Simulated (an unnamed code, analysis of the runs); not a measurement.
# Scatterers in a linear Au chain, part 3 of 6

Which defect blocks the current most, and in which spin?

unnamed code; DFT PBEsol, plane waves, PAW; relaxation of a chain's period (the session's first sound run).

So far, absolute moment (μB): step 4 (relaxing the junction, 13 atoms, spin collinear, start atoms) 4.54.

## Step 5: Transmission, 13 atoms, spin collinear, start atoms

This step: DFT PBEsol, plane waves, PAW; transmission of a junction in a chain (unnamed code).

The cell is now read as a scatterer between two semi-infinite leads, named by two sites one period apart. The scattering states in its self-consistent potential are matched to the leads' states at each energy. One point across is taken, as for a wire in vacuum.

Contents of input.yaml:

```yaml
crystal:
  lattice:
    - [7.5, 0.0, 0.0]
    - [0.0, 7.5, 0.0]
    - [0.0, 0.0, 32.8128]
  atoms:
    - { symbol: Au, position: [0.5, 0.5, 2.0e-10] }
    - { symbol: Au, position: [0.5, 0.5, 0.0770918667] }
    - { symbol: Au, position: [0.5, 0.5, 0.1541837332] }
    - { symbol: Au, position: [0.5, 0.5, 0.2312755997] }
    - { symbol: Au, position: [0.5, 0.5, 0.3097066944] }
    - { symbol: Au, position: [0.5, 0.5, 0.3886967656], spin: 0.18 }
    - { symbol: Fe, position: [0.5, 0.5, 0.4607174882], spin: 3.4 }
    - { symbol: Au, position: [0.5, 0.5, 0.5327300194], spin: 0.18 }
    - { symbol: Au, position: [0.5, 0.5, 0.6117054283] }
    - { symbol: Au, position: [0.5, 0.5, 0.6900790601] }
    - { symbol: Au, position: [0.5, 0.5, 0.7687244002] }
    - { symbol: Au, position: [0.5, 0.5, 0.8458162667] }
    - { symbol: Au, position: [0.5, 0.5, 0.9229081332] }
magnetization:
  spin_polarized: true
kpoints:
  mp_grid: { grid: [1, 1, 4] }
scf:
  occupations: { method: fermi_dirac, width: 0.05 }
hamiltonian:
  xc: pbesol
output:
  transmission:
    e_range: [-2, 2]
    de: 0.035
    kmesh: [1, 1]
    reduced_basis: true
    leads: [[12, 0]]
  dos: { projected: true, e_range: [-4, 3] }
  write_potential: true
  write_density: true
  volumetric_format: npy
  elf: true
```

On the command line:

```console
dft run input.yaml --threads 4 --pin off --max-ram 8192MiB --backend cpu --events-out ev --progress --plain --runs-dir out
```

Numbers of over 12 decimals in the logs are rounded to 6 here.

What it wrote:

```text
[...]
Crystal: 13 atoms, lattice volume = 1845.720 Å³
Basis set: ecut = 420 eV, 36125 PW (Γ)
Bands: 149, of which v1, the nominal top of the filled ones, is band 122 counted from 1 (121 counted from 0)
Symmetry: 8 space group operations
[...]
k-points: 3 of 4 (time reversal used)
[...]
Starting moments: Σ|m| = 3.76 μB on 3 of 13 sites
[...]
SCF iter   1: F=—  HF=-160510.310193 eV  |F-HF|=—  |Δ(HF+E_count)|=         —  Δρ=1.39e-2 (↑1.06e-2 ↓1.39e-2)  dr2=9.58e0  dr2_m=8.93e-1  M=4.712 μB ∫|m|=4.938 μB  β_m=0.30  ethr=3.10e-3  ⟨swp⟩=7.3  Hψ=3660  notcnv=0  defer=11
[...]
SCF iter  17: F=-160508.480797 eV  HF=-160508.480797 eV  |F-HF|=3.41e-9  |Δ(HF+E_count)|=   2.94e-9  Δρ=3.47e-7 (↑1.04e-7 ↓3.47e-7)  dr2=4.26e-9  dr2_m=6.63e-10  M=4.267 μB ∫|m|=4.574 μB  ethr=3.00e-11  ⟨swp⟩=13.8  Hψ=4044  notcnv=0
SCF 1 converged in 17 iterations: F = -160508.480797 eV  dr2 = 4.26e-9
[...]
transmission: 84 of 504 steps passed
transmission: 126 of 504 steps passed
[...]
transmission: 504 of 504 steps passed
Symmetry: 4 space group operations
[...]
SCF iter   4: F=—  HF=-160508.482279 eV  |F-HF|=—  |Δ(HF+E_count)|=   2.07e-1  Δρ=1.59e-3 (↑2.53e-4 ↓1.59e-3)  dr2=1.33e-1  dr2_m=1.00e-2  M=4.341 μB ∫|m|=4.651 μB  ethr=4.10e-7  ⟨swp⟩=1.0  Hψ=2872  notcnv=0
an SCF along what the orbitals of the run's state read of its open shells (or to have them read: on a GPU, or by another smearing), with 4 of the crystal's symmetry operations given up, reached no lower state that the run goes on to. This is no proof of a minimum
[...]
SCF iter   3: F=—  HF=-160508.480486 eV  |F-HF|=—  |Δ(HF+E_count)|=   2.27e-3  Δρ=2.70e-4 (↑4.15e-5 ↓2.70e-4)  dr2=3.59e-3  dr2_m=2.71e-4  M=4.282 μB ∫|m|=4.588 μB  ethr=4.10e-7  ⟨swp⟩=1.0  Hψ=2407  notcnv=0
[...]
WARN: The output density's exchange-correlation potential varies sharply where the density is thin. Do not read a vacuum level from v_tot or v_xc, or from such a field of the output density. On a cell that repeats whose density bears no net charge and no dipole along the vacuum's axis use v_es (v_loc + v_h of the components); under efield.dipole_correction with no amplitude use v_es + v_field, which holds any externa [...]
SCF converged after 17 iterations
Magnetization: 4.2669 μB (124.1334 up, 119.8666 down)
Absolute magnetization: 4.5746 μB (∫|ρ↑−ρ↓|, with the PAW one-centre terms)
[...]
Per-site moments (μB) at R_I (Å): [(-0.019628, 1.043460), (-0.018653, 1.043460), (-0.00777982, 1.043460), (0.0059425, 1.043460), (0.052246, 1.061587), (0.180939, 0.974821), (3.403940, 0.974710), (0.181637, 0.974710), (0.053368, 1.060809), (0.00797902, 1.060809), (-0.00645427, 1.043460), (-0.017873, 1.043460), (-0.019229, 1.043460)]
Free energy (F): -160508.480797 eV
[...]
Internal energy: -160508.296864 eV  (E = F + TS)
E sigma→0 (E₀):  -160508.388830 eV
Entropy (-TS):   -0.183933 eV (-14.149 meV/atom)
Fermi energy:    -3.283412 eV
[...]
--- Band table (eV; the first three rows and the last of 6) ---
  k-point 0 ↑: bands = [... 118 lower, -3.6227, -3.5945, -3.5945, -3.4742, -3.3406, -3.3406, -3.1401, -3.0161, ... 23 higher]
  k-point 1 ↑: bands = [... 118 lower, -3.6164, -3.5836, -3.5836, -3.4738, -3.3436, -3.3436, -3.3321, -2.7613, ... 23 higher]
  k-point 2 ↑: bands = [... 118 lower, -3.5732, -3.5732, -3.5475, -3.4941, -3.4734, -3.3469, -3.3469, -2.4604, ... 23 higher]
  k-point 2 ↓: bands = [... 118 lower, -3.3575, -3.3575, -3.3264, -2.8040, -2.7603, -2.7603, -2.5320, -2.4137, ... 23 higher]
--- Transmission ---
  basis      : 497 plane waves across, 42 finite elements along
  points     : 1, standing for a mesh of 1 x 1
[...]
crystal 0  : Au1, at the sites [12, 0], period 2.5296 Å, over 17.71 Å; its Hamiltonian steps by up to 9.8 meV
[...]
filled         : 14.9 meV over the level at which it is neutral
    channels       : 3.000000e0 up, 1.000000e0 down
[...]
junction   : crystal 0 to crystal 0, 0.57 to 30.85 Å
    transmission   : 8.861653e-1 up, 8.105678e-1 down
    error estimate : 1.948021e-4 up, 2.196597e-5 down from the reduction of the transverse basis, at the most 7.744962e-4 at -1.370000 eV
    conductance    : 1.1805e14 S/m² at 300 K (1.1799e14 on every other energy)
    error estimate : 0.1 % from the energy spacing and 0.0 % from band edges of the leads and from resonances (wavevectors taken as independent; lower de), 0.0 % from the reduction of the transverse basis, 0.6 % from the steps of its leads' Hamiltonians or their offsets (lay more layers), 0.3 % from the distance to neutral
    resistance     : 4.5819e-3 Ω µm² beyond half of each lead's own
```

Wall time 7 min (4 threads of Arm Neoverse V2, shared host); peak memory 5.4 GiB.

This step gave:

| Item | Value |
| --- | --- |
| energy at zero smearing | -160508.3888 eV |
| total moment | 4.267 μB |
| absolute moment | 4.575 μB |
| transmission at the energy nearest the Fermi level, spin up | 0.8862 |
| transmission at the energy nearest the Fermi level, spin down | 0.8106 |
| channels at the energy nearest the Fermi level, spin up | 3 |
| channels at the energy nearest the Fermi level, spin down | 1 |
| step of the lead's Hamiltonian | 9.8 meV |
| conductance of the junction | 0.8570 G₀ |

Table of transmission by energy, zero at the Fermi level:

| energy (eV) | spin up | spin down |
| --- | --- | --- |
| -2.000 | 1.55 | 0.470 |
| -1.895 | 1.68 | 0.432 |
| -1.790 | 1.89 | 0.386 |
| -1.755 | 1.90 | 0.368 |
| -1.685 | 1.68 | 0.333 |
| -1.615 | 1.31 | 0.267 |
| -1.510 | 1.03 | 0.170 |
| -1.405 | 1.43 | 0.152 |
| -1.300 | 0.611 | 1.07 |
| -1.195 | 0.444 | 0.622 |
| -1.090 | 0.525 | 0.521 |
| -0.985 | 0.703 | 0.553 |
| -0.915 | 0.847 | 0.634 |
| -0.810 | 0.971 | 0.774 |
| -0.740 | 0.990 | 0.835 |
| -0.705 | 0.989 | 0.851 |
| -0.600 | 0.969 | 0.863 |
| -0.495 | 0.946 | 0.852 |
| -0.390 | 0.930 | 0.848 |
| -0.285 | 0.925 | 0.868 |
| -0.215 | 0.931 | 0.905 |
| -0.110 | 0.904 | 0.863 |
| -0.005 | 0.886 | 0.811 |
| 0.100 | 0.884 | 0.840 |
| 0.205 | 0.887 | 0.878 |
| 0.310 | 0.890 | 0.933 |
| 0.415 | 0.892 | 0.999 |
| 0.485 | 0.894 | 0.349 |
| 0.590 | 0.896 | 0.431 |
| 0.695 | 0.898 | 0.633 |
| 0.800 | 0.900 | 0.700 |
| 0.905 | 0.901 | 0.734 |
| 1.010 | 0.901 | 0.754 |
| 1.115 | 0.902 | 0.768 |
| 1.185 | 0.902 | 0.774 |
| 1.290 | 0.902 | 0.782 |
| 1.395 | 0.901 | 0.789 |
| 1.500 | 0.901 | 0.794 |
| 1.605 | 0.901 | 0.798 |
| 1.710 | 0.900 | 0.802 |
| 1.815 | 0.900 | 0.805 |
| 1.885 | 0.899 | 0.807 |

Open channels of the lead against energy, zero at the Fermi level:

| energy (eV) | spin up | spin down |
| --- | --- | --- |
| -2.000 | 3 | 3 |
| -1.895 | 3 | 3 |
| -1.790 | 3 | 3 |
| -1.685 | 3 | 3 |
| -1.615 | 3 | 3 |
| -1.510 | 5 | 5 |
| -1.405 | 5 | 5 |
| -1.300 | 5 | 5 |
| -1.195 | 6 | 6 |
| -1.090 | 6 | 6 |
| -0.985 | 6 | 6 |
| -0.915 | 4 | 4 |
| -0.810 | 4 | 4 |
| -0.705 | 4 | 4 |
| -0.600 | 4 | 4 |
| -0.495 | 4 | 4 |
| -0.390 | 4 | 4 |
| -0.285 | 4 | 4 |
| -0.215 | 4 | 4 |
| -0.110 | 3 | 3 |
| -0.005 | 3 | 1 |
| 0.100 | 1 | 1 |
| 0.205 | 1 | 1 |
| 0.310 | 1 | 1 |
| 0.415 | 1 | 1 |
| 0.485 | 1 | 1 |
| 0.590 | 1 | 1 |
| 0.695 | 1 | 1 |
| 0.800 | 1 | 1 |
| 0.905 | 1 | 1 |
| 1.010 | 1 | 1 |
| 1.115 | 1 | 1 |
| 1.185 | 1 | 1 |
| 1.290 | 1 | 1 |
| 1.395 | 1 | 1 |
| 1.500 | 1 | 1 |
| 1.605 | 1 | 1 |
| 1.710 | 1 | 1 |
| 1.815 | 1 | 1 |
| 1.885 | 1 | 1 |

Projected DOS an atom over height of the atomic layer and energy from the Fermi level. Layers: Au Au Au Au Au Au Fe Au Au Au Au Au Au (hydrogen named only where alone); broadened by a Gaussian of 0.15 eV, since few k-points sample the long cell.

Ten even steps from '_' (0.1 states/eV) to '@' (9.8 states/eV), each cell a mean:
```
__________________________
__________________________
____________::____________
____________**____________
____________==____________
......______::______......
::::--::..__::__..::--::::
..::----..______::----::..
::..::--::______--==::..--
++++++##==______==##++++++
##%%**##%%..__..%%####%%##
******==@@::__::@@==******
==----::----..----..----==
..........**..**..........
__..__....@@..@@..::__....
..........--..--..::......
....::......--......::....
..::::....::::::......::::
::::......==..==..____..::
__________::::::__________
__________________________
__________________________
```
Columns: height of the atomic layer (Å) from 6.6e-9 to 30.3; rows upwards: energy from the Fermi level (eV) from -3.98 to 1.47.

Site moment by atom:

| atom | site moment (μB) |
| --- | --- |
| Au1 | -0.02 |
| Au2 | -0.02 |
| Au3 | -0.01 |
| Au4 | 0.01 |
| Au5 | 0.05 |
| Au6 | 0.18 |
| Fe7 | 3.40 |
| Au8 | 0.18 |
| Au9 | 0.05 |
| Au10 | 0.01 |
| Au11 | -0.01 |
| Au12 | -0.02 |
| Au13 | -0.02 |

Spin density in the ca plane at fractional y = 0.500, with atoms of Au and Fe within 0.2 Å of it.

Ten even steps from '0' (0.0 e/Å³) to '9' (6.6 e/Å³), each cell a mean:
```
00000000000000000000000000000000000000000000
00000000000000000000000000000000000000000000
00000000000000000000000000000000000000000000
00000000000000000000000000000000000000000000
00000000000000000000000000000000000000000000
00000000000000000000000000000000000000000000
00000000000000000000000000000000000000000000
00000000000000000000000000000000000000000000
00000000000000000000000012200000000000000000
00000000000000000000000029710000000000000000
00000000000000000000000015410000000000000000
00000000000000000000000000000000000000000000
00000000000000000000000000000000000000000000
00000000000000000000000000000000000000000000
00000000000000000000000000000000000000000000
00000000000000000000000000000000000000000000
00000000000000000000000000000000000000000000
00000000000000000000000000000000000000000000
00000000000000000000000000000000000000000000
00000000000000000000000000000000000000000000
```
Columns run along c (16.0 Å, from fractional 0.18 to 0.67 of the cell), rows up along a (7.5 Å). Atoms in or near the plane, at fractional coordinates: Au at (0.23, 0.50), Au at (0.31, 0.50), Au at (0.39, 0.50), Fe at (0.46, 0.50), Au at (0.53, 0.50), Au at (0.61, 0.50).

Electrostatic potential energy in the ca plane at fractional y = 0.500, with atoms of Au and Fe within 0.2 Å of it. With pseudopotentials it is smooth inside the atoms' cores, unlike the true potential.

Ten even steps from '0' (-51 eV) to '9' (3 eV), each cell a mean:
```
99999999999999999999999999999999999999999999
99999999999999999999999999999999999999999999
99999999999999999999999999999999999999999999
99999999999999999999999999999999999999999999
99999999999999999999999999999999999999999999
99999999999999999999999999999999999999999999
99998899999889999988899988889998889999889999
89875468997546898754588875578875468997546899
58730016873001587300158620147730015883001588
37610004761000376100037500026610003771000377
48620004872000487200037610027620004872000487
78852137885213788621368752368852137886213788
99987789998778999877889887789987789998778999
99999999999999999999999999999999999999999999
99999999999999999999999999999999999999999999
99999999999999999999999999999999999999999999
99999999999999999999999999999999999999999999
99999999999999999999999999999999999999999999
99999999999999999999999999999999999999999999
99999999999999999999999999999999999999999999
```
Columns run along c (16.0 Å, from fractional 0.18 to 0.67 of the cell; values clipped at the 3rd and 97th percentile), rows up along a (7.5 Å). Atoms in or near the plane, at fractional coordinates: Au at (0.23, 0.50), Au at (0.31, 0.50), Au at (0.39, 0.50), Fe at (0.46, 0.50), Au at (0.53, 0.50), Au at (0.61, 0.50).

Valence density in the ca plane at fractional y = 0.500, with atoms of Au and Fe within 0.2 Å of it. It is the smooth field of the valence electrons, not physical close to the nuclei.

Ten steps, logarithmic in the rise over the least value, from '0' (0 e/Å³) to '9' (28 e/Å³), each cell a mean:
```
00000000000000000000000000000000000000000000
00000000000000000000000000000000000000000000
00000000000000000000000000000000000000000000
00000000000000000000000000000000000000000000
00000000000000000000000000000000000000000000
00000000000000000000000000000000000000000000
00011110001111000111110000000011110001111000
21124431112443211244321123311124432112443211
32256763124676312467642257742246763124676422
42368874236887423578752379962368874225787522
42357864225786422578742369852357864225787422
21235642113564211356531135421235642113565311
10112221011222100122211011110112221001222100
00000000000000000001000000000000000000000000
00000000000000000000000000000000000000000000
00000000000000000000000000000000000000000000
00000000000000000000000000000000000000000000
00000000000000000000000000000000000000000000
00000000000000000000000000000000000000000000
00000000000000000000000000000000000000000000
```
Columns run along c (16.0 Å, from fractional 0.18 to 0.67 of the cell), rows up along a (7.5 Å). Atoms in or near the plane, at fractional coordinates: Au at (0.23, 0.50), Au at (0.31, 0.50), Au at (0.39, 0.50), Fe at (0.46, 0.50), Au at (0.53, 0.50), Au at (0.61, 0.50).

By hand: the program gives 1.1805 × 10^14 S/m² over the cell's cross-section of 56.25 Å² = 5.625 × 10^-19 m², so one cell conducts 6.640 × 10^-5 S. Divided by G0 = 2e²/h = 7.748 × 10^-5 S this is 0.857 G0, a resistance of 15.1 kΩ.

The conductance is 0.857 G₀, with 3 spin-up and 1 spin-down channels open in the lead. The lead's Hamiltonian steps by 9.8 meV, which the program lets pass, though it counts in the error estimate.

## Step 6: Conductance and thermopower from T(E), 13 atoms

This step: Landauer integrals over the computed T(E), interpolated linearly between its energies (analysis of the runs above).

Conductance and thermopower are moments of T(E) over the thermal window; sliding the window along E stands for a gate that leaves T(E) rigid.

This step gave:

```yaml
conductance_at_300_k_interpolated_from_t_e: 0.8578 G₀
thermopower_at_300_k: 1.126 μV/K
lorenz_number_over_l0: 1.014
spin_polarisation_of_the_transmission: 4.356 %
```

T(E) held rigid; rough near sharp steps of T(E). The conductance at 300 K by shift of the leads' level:

shift of the leads' level (eV), conductance at 300 K (G₀) and a bar from the least value:
```
    -1.65      0.867 ##########################
    -1.55      0.671 ###########
    -1.45      0.683 ############
    -1.40      0.773 ###################
    -1.30      0.785 ####################
    -1.20      0.563 ##
    -1.10      0.532 
    -1.05      0.561 ##
    -0.95      0.685 ############
    -0.85      0.823 #######################
    -0.75      0.901 #############################
    -0.65      0.918 ##############################
    -0.60      0.915 ##############################
    -0.50      0.900 #############################
    -0.40      0.891 ############################
    -0.30      0.897 ############################
    -0.20      0.916 ##############################
    -0.15      0.905 #############################
    -0.05      0.870 ##########################
     0.05      0.857 #########################
     0.15      0.872 ##########################
     0.20      0.882 ###########################
     0.30      0.908 #############################
     0.40      0.905 #############################
     0.50      0.640 ########
     0.60      0.664 ##########
     0.65      0.725 ###############
     0.75      0.784 ####################
     0.85      0.808 #####################
     0.95      0.822 #######################
     1.05      0.830 #######################
     1.10      0.834 #######################
     1.20      0.839 ########################
     1.30      0.842 ########################
     1.40      0.845 ########################
     1.45      0.846 ########################
     1.55      0.848 #########################
     1.65      0.850 #########################
```

T(E) held rigid; rough near sharp steps of T(E). Table of thermopower at 300 K by shift of the leads' level:

shift of the leads' level (eV), thermopower at 300 K (μV/K) and a bar from the least value:
```
     -1.6       18.7 ##############################
     -1.4      -14.2 
     -1.2       15.9 ###########################
     -1.0      -14.8 
     -0.8       -6.5 #######
     -0.6        0.8 ##############
     -0.4        0.2 #############
     -0.2        0.0 #############
      0.0        1.1 ##############
      0.2       -1.9 ############
      0.4        8.5 #####################
      0.6      -13.8 #
      0.8       -2.3 ###########
      1.0       -0.8 #############
      1.2       -0.4 #############
      1.4       -0.2 #############
      1.6       -0.1 #############
```

The two levels move by half the bias each and T(E) is held rigid. The current from the zero-bias T(E) by bias:

| bias (V) | current from the zero-bias T(E) (μA) |
| --- | --- |
| 0.000 | 0 |
| 0.100 | 6.66 |
| 0.200 | 13.4 |
| 0.300 | 20.2 |
| 0.400 | 27.1 |
| 0.500 | 34.1 |
| 0.600 | 41.1 |
| 0.700 | 48.1 |
| 0.800 | 55.1 |
| 0.900 | 61.9 |
| 1.000 | 68.2 |
| 1.100 | 74.0 |
| 1.200 | 80.0 |
| 1.300 | 86.2 |
| 1.400 | 92.7 |
| 1.500 | 99.2 |
| 1.600 | 106 |
| 1.700 | 112 |
| 1.800 | 118 |
| 1.900 | 124 |
| 2.000 | 130 |

By hand, Mott's formula: S = −(π²k²T/3e) d ln T/dE, and π²k²T/3e = 7.33 μV/K × eV at 300 K. The computed T is 1.76 at -0.075 eV and 1.71 at +0.065 eV (both spins added), so d ln T/dE ≈ -0.180 per eV and S ≈ 1.32 μV/K, against 1.13 from the integrals.

The thermopower is 1.13 μV/K. The Lorenz ratio is 1.01, where the Wiedemann-Franz law gives 1. Moving the level by up to 0.1 eV either way gives -1.3 to 2.8 μV/K.

(Part 3 of 6 ends here.)

[Logs are printed without paths, hosts, clocks, repeated set-up lines and the standing remarks that a program may print on its own settings, such as how far it seeks lower states.]

[Hosts, paths, dates, database ids (printed as entryN), source tags and the programs' standing remarks are cut or masked in the printed files.]
